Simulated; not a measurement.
# Random alloy of the tetragonal HfO2-TiO2 line, x = 0.0625 (96 atoms): from LDA to hybrid functionals, part 2 of 3

Wanted: a ladder of functionals for random alloy of the tetragonal HfO2-TiO2 line, x = 0.0625 (96 atoms) at one geometry.

Kohn-Sham DFT, PBE, PAW (set soft_2), plane waves.

The cell: 30 Hf, 64 O and 2 Ti. The host structure and its lattice constant were typed by rule, without a check against the phase diagram. Sampling is at Γ alone, for a cell whose shortest periodic width is 10 Å. No spin–orbit coupling is included.

So far. Step 2 (Plane-wave single point): The r.m.s. force component of 0.46 eV/Å and the pressure of 2.5 GPa set the scale for the differences below.

## Step 3: Functional HSE06

HSE06 mixes in a quarter of exact exchange at short range, which counters self-interaction, at a higher cost.

This step: Kohn-Sham DFT, HSE06, PAW (set soft_2), plane waves.

Input file input.yaml:

```yaml
crystal:
  lattice:
    - [10.12207, 0.0, 0.0]
    - [0.0, 10.12207, 0.0]
    - [0.0, 0.0, 10.42705]
  atoms:
    [... the 96 atom lines of step 2 ...]
kpoints:
  mp_grid: { grid: [1, 1, 1] }
hamiltonian:
  xc: hse06
scf:
  occupations: { method: gaussian, width: 0.025 }
output:
  forces: true
  stress: true
  populations: true
  dos:
    method: { smearing: { sigma: 0.08 } }
    de: 0.1
    projected: { site_lists: { Hf: [Hf], O: [O], Ti: [Ti] } }
  eigenvalues: true
```

Started as:

```
dft run input.yaml --threads 4 --pin off --max-ram 8192MiB --backend cpu --events-out ev --progress --plain --runs-dir out
```

Numbers of over 12 decimals in the logs are rounded to 6 here.

The program printed:

```text
Warning: output.stress: scf.convergence.dr2_threshold = 1e-7 eV (the SCF's general default) is looser than the 1.6e-9 eV advised for a printed stress (1e-10 eV for each atom of the cell: 96, of which 16 are counted). What an SCF threshold leaves in a stress goes as its square root, and in the free energy as the threshold itself, and one threshold admits the most on a small cell: [...]
Warning: output.stress: scf.exx.energy_threshold = 1e-6 eV is looser than the 1.6e-7 eV advised for a stress under a hybrid functional (1e-8 eV for each atom of the cell: 96, of which 16 are counted). Every SCF of the exchange loop can meet its threshold on dr2 while the loop round them stops early: [...]
exact exchange: scf.exx.singularity resolves to wigner_seitz, which cuts the screened interaction at the faces of the exchange supercell's Wigner-Seitz cell, so that each pair interacts once, at the shortest of its separations (the periodic images that this leaves out come, [...]
[...]
Crystal: 96 atoms, lattice volume = 1068.317 Å³
Basis set: ecut = 420 eV, 20911 PW (Γ), exchange–correlation on 144×144×144 points (8 copies of the dense FFT grid, shifted against one another)
Bands: 713, of which v1, the nominal top of the filled ones, is band 594 counted from 1 (593 counted from 0)
Symmetry: 1 space group operations
[...]
k-points: 1
[...]
SCF iter   1: F=—  HF=-513119.061338 eV  |F-HF|=—  |Δ(HF+E_count)|=         —  Δρ=4.37e-3  dr2=2.55e-1  ethr=1.77e-3  ⟨swp⟩=7.0  Hψ=2820  notcnv=0
[...]
SCF iter   5: F=—  HF=-513119.058421 eV  |F-HF|=—  |Δ(HF+E_count)|=   6.12e-4  Δρ=3.56e-4  dr2=9.15e-4  ethr=6.52e-7  ⟨swp⟩=5.0  Hψ=1520  notcnv=0  defer=6
SCF iter   6: F=-513119.058476 eV  HF=-513119.058701 eV  |F-HF|=2.25e-4  |Δ(HF+E_count)|=   2.80e-4  Δρ=1.69e-4  dr2=3.54e-4  ethr=7.70e-8  ⟨swp⟩=5.0  Hψ=1570  notcnv=0  defer=3
SCF 1 stopped early in 6 iterations: F = -513119.058476 eV  dr2 = 3.54e-4
[...]
Exchange kernel: α = 0.2500, screened, ω = 0.2079 Å⁻¹, Wigner–Seitz truncation, v(0) = 916.1895 eV·Å³, q-mesh 1×1×1, nearest image of the exchange supercell L = 10.12 Å, pair-density grid 50×50×54, without the augmentation charges, whose exchange is taken in its separable form (sized by the pseudopotential files, [...]
Frozen-core exchange: fock
SCF iter   1: F=—  HF=-513124.364943 eV  |F-HF|=—  |Δ(HF+E_count)|=         —  Δρ=1.61e-2  dr2=4.07e0  ethr=2.98e-7  ⟨swp⟩=7.0  Hψ=3792  notcnv=0
[...]
SCF iter   8: F=—  HF=-513122.704272 eV  |F-HF|=—  |Δ(HF+E_count)|=   2.53e-3  Δρ=2.21e-4  dr2=6.24e-4  ethr=2.59e-7  ⟨swp⟩=3.0  Hψ=1526  notcnv=0
SCF iter   9: F=-513122.704122 eV  HF=-513122.704197 eV  |F-HF|=7.45e-5  |Δ(HF+E_count)|=   7.54e-5  Δρ=8.79e-5  dr2=1.95e-4  ethr=4.33e-8  ⟨swp⟩=3.0  Hψ=1383  notcnv=0
SCF 2 stopped early in 9 iterations: F = -513122.704122 eV  dr2 = 1.95e-4
  Residual-converged pass: ⟨swp⟩=4.0  Hψ=2404  notcnv=0  max |occ|·‖R‖ = 2.2e-6 eV (tolerance 6.7e-6 eV)  dr2=1.98e-4  dr2_onsite=1.01e-5  max |Δocc| = 0.0e0
[...]
hybrid outer 1: dexx = +6.516e-1 eV, tail = 1.56e-2 eV
[...]
Frozen-core exchange: fock
SCF iter   1: F=—  HF=-513122.673344 eV  |F-HF|=—  |Δ(HF+E_count)|=         —  Δρ=1.48e-4  dr2=1.76e-4  ethr=6.56e-6  ⟨swp⟩=5.0  Hψ=1459  notcnv=0
[...]
SCF iter   6: F=—  HF=-513122.673488 eV  |F-HF|=—  |Δ(HF+E_count)|=   1.30e-6  Δρ=6.69e-6  dr2=5.14e-7  ethr=8.42e-11  ⟨swp⟩=4.0  Hψ=1667  notcnv=0  defer=45
SCF iter   7: F=-513122.673488 eV  HF=-513122.673488 eV  |F-HF|=5.26e-8  |Δ(HF+E_count)|=   9.05e-8  Δρ=3.09e-6  dr2=1.03e-7  ethr=3.98e-11  ⟨swp⟩=4.0  Hψ=1588  notcnv=0  defer=20
SCF 3 stopped early in 7 iterations: F = -513122.673488 eV  dr2 = 1.03e-7
[...]
hybrid outer 2: dexx = +7.507e-5 eV, tail = 1.65e-6 eV, Δε = 1.44e-2 eV (about 3.56e-4 eV left of the loop's levels), ΔF = 1.35e-2 eV/Å (tail 2.69e-3)
[...]
Frozen-core exchange: fock
SCF iter   1: F=—  HF=-513122.673480 eV  |F-HF|=—  |Δ(HF+E_count)|=         —  Δρ=4.11e-6  dr2=2.26e-7  ethr=6.94e-10  ⟨swp⟩=17.0  Hψ=1977  notcnv=0
[...]
SCF iter   3: F=-513122.673480 eV  HF=-513122.673480 eV  |F-HF|=5.41e-9  |Δ(HF+E_count)|=   4.86e-8  Δρ=8.22e-7  dr2=6.48e-9  ethr=8.58e-12 (applied; sched 1.00e-12)  ⟨swp⟩=3.0  Hψ=1371  notcnv=0
SCF 4 converged in 3 iterations: F = -513122.673480 eV  dr2 = 6.48e-9
[...]
hybrid SCF converged: 3 outer / 19 inner (+6 warm-up), last move |dexx| = 5.79e-8 eV, tail = 1.78e-8 eV
Stability not checked: this state was not tested for a lower state beside it, because the functional holds exact exchange (a hybrid, or Hartree-Fock), whose exchange loop this test does not read (fock_operator; see scf.lower_state_search)
Free energy (F): -513122.673480 eV
Frozen-core exchange: fock
[...]
Internal energy: -513122.673480 eV  (E = F + TS)
E sigma→0 (E₀):  -513122.673480 eV
Fermi energy:    15.393629 eV
[...]
Σ components = -513122.673480   (vs F -513122.673480, Δ=-5.82e-11)
--- Forces (eV/Å), atoms counted from 1 ---
  atom   1  Hf    -0.50457132    -0.05964570     0.12663978
  atom   2  Hf    -0.12761261    -0.23312581     0.76255754
  atom   3  O     -0.40333528     0.44714637    -0.03441096
  atom   4  O     -0.30208268    -0.58195878     0.71319029
[...]
atom  96  O      0.08276554     0.09850411     0.50366310
  max |Σ_I F_I| component: 9.47e-5 eV/Å
--- Stress (GPa, compression-positive) ---
       -3.440993       0.291195       0.317883
        0.291195      -3.329809       0.101303
        0.317883       0.101303      -4.493075
  P = ⅓ Tr σ = -3.7546 GPa (-37.546 kbar)
--- Band table (eV) ---
[...]
--- Löwdin populations: 96 sites ---
  site symbol       q [e]
     0     Hf     24.4041
     1     Hf     24.4129
     2      O      6.7391
[...]
95      O      6.7358
  spilling = 0.002890 (of n_electrons = 1188.000000)
```

Wall time 12 min (4 threads of Arm Neoverse V2, shared host); peak memory 5.6 GiB.

The program notes that the exchange threshold is loose for the stress and the SCF threshold is loose for the stress.

Forces differ from the reference by 48 meV/Å r.m.s., 10 % of their size; the pressure by -6.2 GPa and the gap by +1.5 eV. It took 12 min and 25 cycles; the reference's time can't be set against it, since the two runs asked for unlike analyses.

Read from the output:

- free energy: -513122.6735 eV
- free energy per atom: -5345.0278 eV/atom
- SCF cycles: 25
- pressure: -3.755 GPa
- r.m.s. force component: 0.5006 eV/Å
- longest force: 2.365 eV/Å
- Fermi energy: 15.39 eV
- gap (highest filled to lowest empty level): 3.767 eV
- spilling of the projection: 0.00289

Length of the force by element:

| element | coordination | atoms | mean length of the force (eV/Å) | spread | least | most |
| --- | --- | --- | --- | --- | --- | --- |
| Hf | all | 30 | 0.747 | 0.280 | 0.244 | 1.57 |
| O | all | 64 | 0.731 | 0.525 | 0.0738 | 2.36 |
| Ti | all | 2 | 0.798 | 0.158 | 0.640 | 0.956 |

Löwdin charges by element (they lack the spilled electrons, 0.036 e an atom on average):

| element | coordination | atoms | mean charge (e) | spread | least | most |
| --- | --- | --- | --- | --- | --- | --- |
| Hf | all | 30 | 1.59 | 0.0068 | 1.58 | 1.60 |
| O | all | 64 | -0.743 | 0.0069 | -0.758 | -0.727 |
| Ti | all | 2 | 1.65 | 8.0e-4 | 1.65 | 1.65 |

Density of states as counts of states in windows of 1 eV (from the Fermi level), total and the larger projections:

| from (eV) | to (eV) | total | O p | Hf d | Ti d |
| --- | --- | --- | --- | --- | --- |
| -14 | -9 | 0.0 | 0.0 | 0.0 | 0.0 |
| -9 | -8 | 3.5 | 2.3 | 0.9 | 0.0 |
| -8 | -7 | 12.2 | 8.9 | 2.1 | 0.1 |
| -7 | -6 | 78.7 | 57.6 | 17.6 | 0.9 |
| -6 | -5 | 63.3 | 48.6 | 9.2 | 0.8 |
| -5 | -4 | 88.6 | 75.3 | 8.1 | 0.8 |
| -4 | -3 | 59.2 | 51.6 | 4.9 | 0.5 |
| -3 | -2 | 71.3 | 65.6 | 3.6 | 0.4 |
| -2 | -1 | 7.2 | 6.9 | 0.1 | 0.0 |
| -1 | 1 | 0.0 | 0.0 | 0.0 | 0.0 |
| 1 | 2 | 5.9 | 0.5 | 0.2 | 5.1 |
| 2 | 3 | 8.0 | 1.1 | 0.6 | 6.0 |
| 3 | 4 | 6.1 | 0.9 | 0.7 | 4.1 |
| 4 | 5 | 20.3 | 1.2 | 17.8 | 0.1 |

The curve was stored every 0.10 eV, coarse against its broadening of 0.08 eV, so these counts are rough.

Between -26 and -14 eV lie 548 more states.

The stored curve holds about 932 of the 1188 electrons; the rest, give or take the few that broadening carries across the Fermi level, lie in deeper levels below its range.

The levels nearest the highest filled one (over half full), pooled over k-points and spins:

| level less the highest filled one (eV) | occupation |
| --- | --- |
| -0.129 | 2 |
| -0.102 | 2 |
| -0.0727 | 2 |
| -0.069 | 2 |
| -0.014 | 2 |
| 0 | 2 |
| 3.77 | 0 |
| 3.83 | 0 |
| 3.89 | 0 |
| 3.95 | 0 |
| 4.71 | 0 |
| 4.84 | 0 |

## Step 4: Functional r2SCAN (500 eV)

The meta-GGA r2SCAN uses the kinetic energy density as well as the density and its gradient. Besides, the cutoff goes from 420 to 500 eV.

This step: Kohn-Sham DFT, r2SCAN, PAW (set soft_2), plane waves.

input.yaml, as its differences from that of step 3:

```diff
@@ -10,3 +10,3 @@
 hamiltonian:
-  xc: hse06
+  xc: r2scan
 scf:
```

The program printed:

```text
[...]
Crystal: 96 atoms, lattice volume = 1068.317 Å³
Basis set: ecut = 500 eV, 27171 PW (Γ), exchange–correlation on 300×300×320 points (64 copies of the dense FFT grid, shifted against one another)
Bands: 713, of which v1, the nominal top of the filled ones, is band 594 counted from 1 (593 counted from 0)
Symmetry: 1 space group operations
[...]
k-points: 1
[...]
SCF iter   1: F=—  HF=-513575.792214 eV  |F-HF|=—  |Δ(HF+E_count)|=         —  Δρ=1.48e-2  dr2=2.96e0  dr2_τ=6.89e0  ethr=1.77e-3  ⟨swp⟩=5.0  Hψ=2181  notcnv=0  defer=51
[...]
SCF iter  10: F=—  HF=-513577.257994 eV  |F-HF|=—  |Δ(HF+E_count)|=   1.83e-7  Δρ=7.78e-6  dr2=7.44e-7  dr2_τ=6.43e-8  ethr=2.46e-10  ⟨swp⟩=2.0  Hψ=1162  notcnv=0  defer=115
SCF iter  11: F=-513577.257994 eV  HF=-513577.257994 eV  |F-HF|=1.19e-8  |Δ(HF+E_count)|=   1.02e-7  Δρ=2.40e-6  dr2=6.18e-8  dr2_τ=1.10e-8  ethr=8.42e-12  ⟨swp⟩=9.0  Hψ=3185  notcnv=0
SCF 1 converged in 11 iterations: F = -513577.257994 eV  dr2 = 6.18e-8
[...]
SCF converged after 11 iterations
Free energy (F): -513577.257994 eV
[...]
Internal energy: -513577.257994 eV  (E = F + TS)
E sigma→0 (E₀):  -513577.257994 eV
Fermi energy:    15.468579 eV
[...]
Σ components = -513577.257994   (vs F -513577.257994, Δ=0.00e0)
--- Forces (eV/Å), atoms counted from 1 ---
  atom   1  Hf    -0.49082727    -0.05679058     0.12832164
  atom   2  Hf    -0.12238164    -0.22950969     0.77332450
  atom   3  O     -0.39917985     0.44083893     0.02044302
  atom   4  O     -0.30109914    -0.57526638     0.75723100
[...]
atom  96  O      0.05802554     0.12481552     0.40522857
  max |Σ_I F_I| component: 8.72e-5 eV/Å
--- Stress (GPa, compression-positive) ---
       -3.201847       0.294916       0.326137
        0.294916      -3.097937       0.104996
        0.326137       0.104996      -3.917292
  P = ⅓ Tr σ = -3.4057 GPa (-34.057 kbar)
--- Band table (eV) ---
[...]
--- Löwdin populations: 96 sites ---
  site symbol       q [e]
     0     Hf     24.4555
     1     Hf     24.4637
     2      O      6.7172
[...]
95      O      6.7116
  spilling = 0.002662 (of n_electrons = 1188.000000)
```

Run time: 73 s. Hardware: 4 threads; peak memory 3.7 GiB.

Forces differ from the reference by 38 meV/Å r.m.s., 8.1 % of their size; the pressure by -5.9 GPa and the gap by +0.30 eV. It took 73 s and 11 cycles; the reference's time can't be set against it, since the two runs asked for unlike analyses.

## Step 5: Functional LDA

LDA has no gradient correction and tends to overbind.

This step: Kohn-Sham DFT, LDA, PAW (set soft_2), plane waves.

input.yaml, as its differences from that of step 4:

```diff
@@ -10,3 +10,3 @@
 hamiltonian:
-  xc: r2scan
+  xc: lda
 scf:
```

The program printed:

```text
[...]
Crystal: 96 atoms, lattice volume = 1068.317 Å³
Basis set: ecut = 420 eV, 20911 PW (Γ)
Bands: 713, of which v1, the nominal top of the filled ones, is band 594 counted from 1 (593 counted from 0)
Symmetry: 1 space group operations
[...]
k-points: 1
[...]
SCF iter   1: F=—  HF=-504917.212216 eV  |F-HF|=—  |Δ(HF+E_count)|=         —  Δρ=1.98e-2  dr2=3.82e0  ethr=1.77e-3  ⟨swp⟩=5.0  Hψ=2105  notcnv=0  defer=51
[...]
SCF iter  10: F=—  HF=-504916.237525 eV  |F-HF|=—  |Δ(HF+E_count)|=   9.23e-7  Δρ=1.02e-5  dr2=1.33e-6  ethr=5.63e-10  ⟨swp⟩=2.0  Hψ=1162  notcnv=0  defer=115
SCF iter  11: F=-504916.237525 eV  HF=-504916.237525 eV  |F-HF|=2.17e-8  |Δ(HF+E_count)|=   1.31e-7  Δρ=2.95e-6  dr2=9.81e-8  ethr=8.42e-12  ⟨swp⟩=9.0  Hψ=3077  notcnv=0
SCF 1 converged in 11 iterations: F = -504916.237525 eV  dr2 = 9.81e-8
[...]
SCF converged after 11 iterations
Free energy (F): -504916.237525 eV
[...]
Internal energy: -504916.237525 eV  (E = F + TS)
E sigma→0 (E₀):  -504916.237525 eV
Fermi energy:    15.259063 eV
[...]
Σ components = -504916.237525   (vs F -504916.237525, Δ=0.00e0)
--- Forces (eV/Å), atoms counted from 1 ---
  atom   1  Hf    -0.44213597    -0.06686841     0.10374256
  atom   2  Hf    -0.12543658    -0.20786686     0.70716903
  atom   3  O     -0.36949101     0.40540928     0.08377743
  atom   4  O     -0.27010665    -0.52449023     0.74853819
[...]
atom  96  O      0.03698048     0.12654140     0.30665908
  max |Σ_I F_I| component: 3.21e-5 eV/Å
--- Stress (GPa, compression-positive) ---
      -11.529748       0.266436       0.299228
        0.266436     -11.436891       0.093601
        0.299228       0.093601     -11.942297
  P = ⅓ Tr σ = -11.6363 GPa (-116.363 kbar)
--- Band table (eV) ---
[...]
--- Löwdin populations: 96 sites ---
  site symbol       q [e]
     0     Hf     24.6071
     1     Hf     24.6152
     2      O      6.6421
[...]
95      O      6.6374
  spilling = 0.002630 (of n_electrons = 1188.000000)
```

Elapsed: 38 s, on 4 threads; peak memory 2 GiB.

Forces differ from the reference by 62 meV/Å r.m.s., 14 % of their size; the pressure by -14 GPa and the gap by -0.053 eV.

## Step 6: Functional PBEsol

PBEsol restores the gradient expansion of exchange for slowly varying densities and usually gives shorter bonds in solids than PBE.

This step: Kohn-Sham DFT, PBEsol, PAW (set soft_2), plane waves.

input.yaml, as its differences from that of step 5:

```diff
@@ -10,3 +10,3 @@
 hamiltonian:
-  xc: lda
+  xc: pbesol
 scf:
```

The program printed:

```text
[...]
Crystal: 96 atoms, lattice volume = 1068.317 Å³
Basis set: ecut = 420 eV, 20911 PW (Γ), exchange–correlation on 144×144×144 points (8 copies of the dense FFT grid, shifted against one another)
Bands: 713, of which v1, the nominal top of the filled ones, is band 594 counted from 1 (593 counted from 0)
Symmetry: 1 space group operations
[...]
k-points: 1
[...]
SCF iter   1: F=—  HF=-508950.729742 eV  |F-HF|=—  |Δ(HF+E_count)|=         —  Δρ=1.77e-2  dr2=2.80e0  ethr=1.77e-3  ⟨swp⟩=5.0  Hψ=2087  notcnv=0  defer=52
[...]
SCF iter  10: F=—  HF=-508950.017356 eV  |F-HF|=—  |Δ(HF+E_count)|=   7.26e-7  Δρ=5.13e-6  dr2=2.80e-7  ethr=4.48e-10  ⟨swp⟩=2.0  Hψ=1162  notcnv=0  defer=115
SCF iter  11: F=-508950.017356 eV  HF=-508950.017356 eV  |F-HF|=1.64e-8  |Δ(HF+E_count)|=   9.21e-8  Δρ=2.35e-6  dr2=5.80e-8  ethr=8.42e-12  ⟨swp⟩=10.0  Hψ=3124  notcnv=0
SCF 1 converged in 11 iterations: F = -508950.017356 eV  dr2 = 5.80e-8
[...]
SCF converged after 11 iterations
Free energy (F): -508950.017356 eV
[...]
Internal energy: -508950.017356 eV  (E = F + TS)
E sigma→0 (E₀):  -508950.017356 eV
Fermi energy:    15.533400 eV
[...]
Σ components = -508950.017356   (vs F -508950.017356, Δ=0.00e0)
--- Forces (eV/Å), atoms counted from 1 ---
  atom   1  Hf    -0.45336526    -0.05795443     0.12131145
  atom   2  Hf    -0.11120880    -0.22918471     0.73491980
  atom   3  O     -0.38456229     0.42079751     0.01103933
  atom   4  O     -0.28751639    -0.54251884     0.69359747
[...]
atom  96  O      0.06172595     0.11348919     0.39161375
  max |Σ_I F_I| component: 1.04e-5 eV/Å
--- Stress (GPa, compression-positive) ---
       -5.055489       0.288043       0.327496
        0.288043      -4.958473       0.106112
        0.327496       0.106112      -5.691035
  P = ⅓ Tr σ = -5.2350 GPa (-52.350 kbar)
--- Band table (eV) ---
[...]
--- Löwdin populations: 96 sites ---
  site symbol       q [e]
     0     Hf     24.5829
     1     Hf     24.5908
     2      O      6.6539
[...]
95      O      6.6491
  spilling = 0.002650 (of n_electrons = 1188.000000)
```

Wall time 38 s (4 threads); peak memory 2.1 GiB.

Forces differ from the reference by 29 meV/Å r.m.s., 6.2 % of their size; the pressure by -7.7 GPa and the gap by -0.010 eV.

## Step 7: Another try, on a changed input

The input is spoilt on purpose; the run shows how that looks.

This step: Kohn-Sham DFT, PBE, PAW (set soft_2), plane waves.

input.yaml, the sections that differ from step 6:

```yaml
hamiltonian:
  xc: pbe
scf:
  occupations: { method: gaussian, width: 1.0 }
  max_iter: 80
output:
  forces: true
# crystal, kpoints: as in step 6
```

The program printed:

```text
band count auto-derived: 729 (N_el = 1188.0; filled up to band 594; 690 by the electrons, moments and atoms)
[...]
Crystal: 96 atoms, lattice volume = 1068.317 Å³
Basis set: ecut = 420 eV, 20911 PW (Γ), exchange–correlation on 144×144×144 points (8 copies of the dense FFT grid, shifted against one another)
Bands: 729, of which v1, the nominal top of the filled ones, is band 594 counted from 1 (593 counted from 0)
Symmetry: 1 space group operations
[...]
k-points: 1
[...]
SCF iter   1: F=—  HF=-513119.207336 eV  |F-HF|=—  |Δ(HF+E_count)|=         —  Δρ=4.62e-3  dr2=2.03e-1  ethr=1.77e-3  ⟨swp⟩=5.0  Hψ=2281  notcnv=0
[...]
SCF iter   8: F=-513119.209470 eV  HF=-513119.209470 eV  |F-HF|=1.30e-8  |Δ(HF+E_count)|=   6.68e-8  Δρ=2.63e-6  dr2=4.38e-8  ethr=8.42e-11  ⟨swp⟩=4.0  Hψ=2120  notcnv=0
SCF 1 converged in 8 iterations: F = -513119.209470 eV  dr2 = 4.38e-8
[...]
SCF converged after 8 iterations
Free energy (F): -513119.209470 eV
[...]
Internal energy: -513117.832699 eV  (E = F + TS)
E sigma→0 (E₀):  -513118.521085 eV
Entropy (-TS):   -1.376771 eV (-14.341 meV/atom)
Fermi energy:    16.076059 eV
[...]
--- Forces (eV/Å), atoms counted from 1 ---
  atom   1  Hf    -0.46384501    -0.01142011     0.10815939
  atom   2  Hf    -0.07336050    -0.12580691     0.90548677
  atom   3  O     -0.39814725     0.44235743    -0.03159616
  atom   4  O     -0.32375862    -0.57937263     0.63521705
  atom   5  O      0.00259985     0.11775187    -0.70445977
  atom   6  O      0.50961734     0.20907329     0.38006649
  atom   7  Hf     0.23008442    -0.66397637     0.26221227
  atom   8  Hf    -0.53243035    -0.26066590     0.02804405
  atom   9  O     -0.08101104     0.21185985     0.23255446
  atom  10  O      0.35763456     0.30333215    -0.21384984
  atom  11  O      0.11041825     0.08236863     0.15170155
  atom  12  O      0.59378856     0.51578692    -0.09841121
  atom  13  Ti     0.70089421    -0.29631557    -0.18808547
  atom  14  Hf     0.10426267     0.06089425     0.29381404
[...]
atom  95  O      0.80549202    -1.24608979    -0.84967228
  atom  96  O      0.03381321     0.20259546     0.38886473
  max |Σ_I F_I| component: 6.55e-5 eV/Å
```

Run time: 24 s. Hardware: 4 threads; peak memory 2.1 GiB.

The run converged on the changed input; its numbers don't describe the system as set up.

The fault in the input: a smearing of electronvolts (scf.occupations.width = 1.0). The fix is to set scf.occupations.width back to 0.025.

Against the plane-wave single point:

- r.m.s. difference of force components: 75.54 meV/Å
- longest difference of force vectors: 335.9 meV/Å
- force difference over r.m.s. force: 16.37 %

## Step 8: Cost against change

Each row is set against the plane-wave reference (Kohn-Sham DFT, PBE, PAW (set soft_2), plane waves; r.m.s. force component 0.461 eV/Å). Times are for 4 threads of Arm Neoverse V2, shared host. The reference's time includes grids, which some other runs skip.

| run | Δ force, r.m.s. (meV/Å) | share of r.m.s. force (%) | Δ pressure (GPa) | Δ gap (eV) | cycles | time | host memory (GiB) |
| --- | --- | --- | --- | --- | --- | --- | --- |
| reference | - | - | - | - | 11 | 41 s | 2.1 |
| functional HSE06 | 48.1 | 10.4 | -6.23 | 1.50 | 25 | 12 min | 5.6 |
| functional r2SCAN (500 eV) | 37.6 | 8.14 | -5.88 | 0.298 | 11 | 73 s | 3.7 |
| functional LDA | 62.3 | 13.5 | -14.1 | -0.0533 | 11 | 38 s | 2.0 |
| functional PBEsol | 28.6 | 6.21 | -7.71 | -0.0104 | 11 | 38 s | 2.1 |

[end of part 2 of 3]

[Logs are printed without paths, hosts, clocks, repeated set-up lines and the standing remarks that a program may print on its own settings, such as how far it seeks lower states.]

[Hosts, paths, dates, database ids (printed as entryN), source tags and the programs' standing remarks are cut or masked in the printed files.]
